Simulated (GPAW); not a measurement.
# Calculated records

Some values are withheld and marked by numbers in brackets.

```cif
data_tepts
_symmetry_space_group_name_H-M 'P 1'
_symmetry_Int_Tables_number 1
_cell_length_a 3.8078
_cell_length_b 3.8078
_cell_length_c 20.6194
_cell_angle_alpha 90.000
_cell_angle_beta 90.000
_cell_angle_gamma 120.000
_cell_volume 258.91
loop_
_atom_site_label
_atom_site_type_symbol
_atom_site_fract_x
_atom_site_fract_y
_atom_site_fract_z
_atom_site_occupancy
Te1 Te 0.66667 0.33333 0.43648 1
Pt2 Pt 0.00000 0.00000 0.50579 1
S3 S 0.33333 0.66666 0.56352 1
_calc_subject '1T-PtSTe monolayer in an electric field'
_calc_method 'GPAW, PAW setups; slab in vacuum (and 2 further levels or steps)'
_calc_program 'GPAW 26.7.0'
_calc_settings_of_one_run 'mode pw, cutoff 400 eV, PBE, k mesh (9, 9), fermi-dirac smearing, smearing width 0.05 eV, nbands 160, dipole on, probe 6.8 Å, vac 9 Å'
_calc_cost '9 runs, 22 min in all on 1 thread of Arm Neoverse V2, shared host (the runs of this entry)'
_calc_notes 'The levels nearest the Fermi level on the mesh lie 0.904 eV apart, so the slab is gapped there: the smearing puts the Fermi level inside the gap, and from either face the ionisation energy is the work function plus 0.49 eV. Both are Kohn-Sham levels on the mesh, and semilocal gaps are too small, so the affinity tends to come out too large and the ionisation energy too small. The relaxation of atoms and cell ran in a fully periodic cell without the dipole layer, so the atoms of this polar layer felt a small spurious field. The layer’s cell and atoms come from the relaxation; spin-orbit coupling and temperature are left out.'
_calc_work_function_upper_and_lower_face_fermi_level_placed_in_the_gap_by_the_smearing '5.801 and 4.306 eV'
_calc_ionisation_energy_from_the_upper_face_highest_filled_level_on_the_mesh '6.29 eV'
_calc_electron_affinity_from_the_upper_face_lowest_empty_kohn_sham_level_on_the_mesh '5.38 eV'
_calc_dipole_along_the_normal '-0.104 e Å'
_calc_induced_dipole_per_field '[1]'
_calc_out_of_plane_polarisability_per_area_alpha_eps_0_a '4.98 Å'
```

**Question.** What are the withheld values?

[1] induced dipole per field (1T-PtSTe monolayer): 0.345 e Å per V/Å. The field induces 0.345 e Å per V/Å, a polarisable thickness α/(ε0 A) of 4.98 Å beside 2.62 Å between the outermost nuclei. A perfect conductor would give the distance between its two image planes; a dielectric of thickness t gives t(1 - 1/ε).

[Logs are printed without paths, hosts, clocks, repeated set-up lines and the standing remarks that a program may print on its own settings, such as how far it seeks lower states.]

[Hosts, paths, dates, database ids (printed as entryN), source tags and the programs' standing remarks are cut or masked in the printed files.]
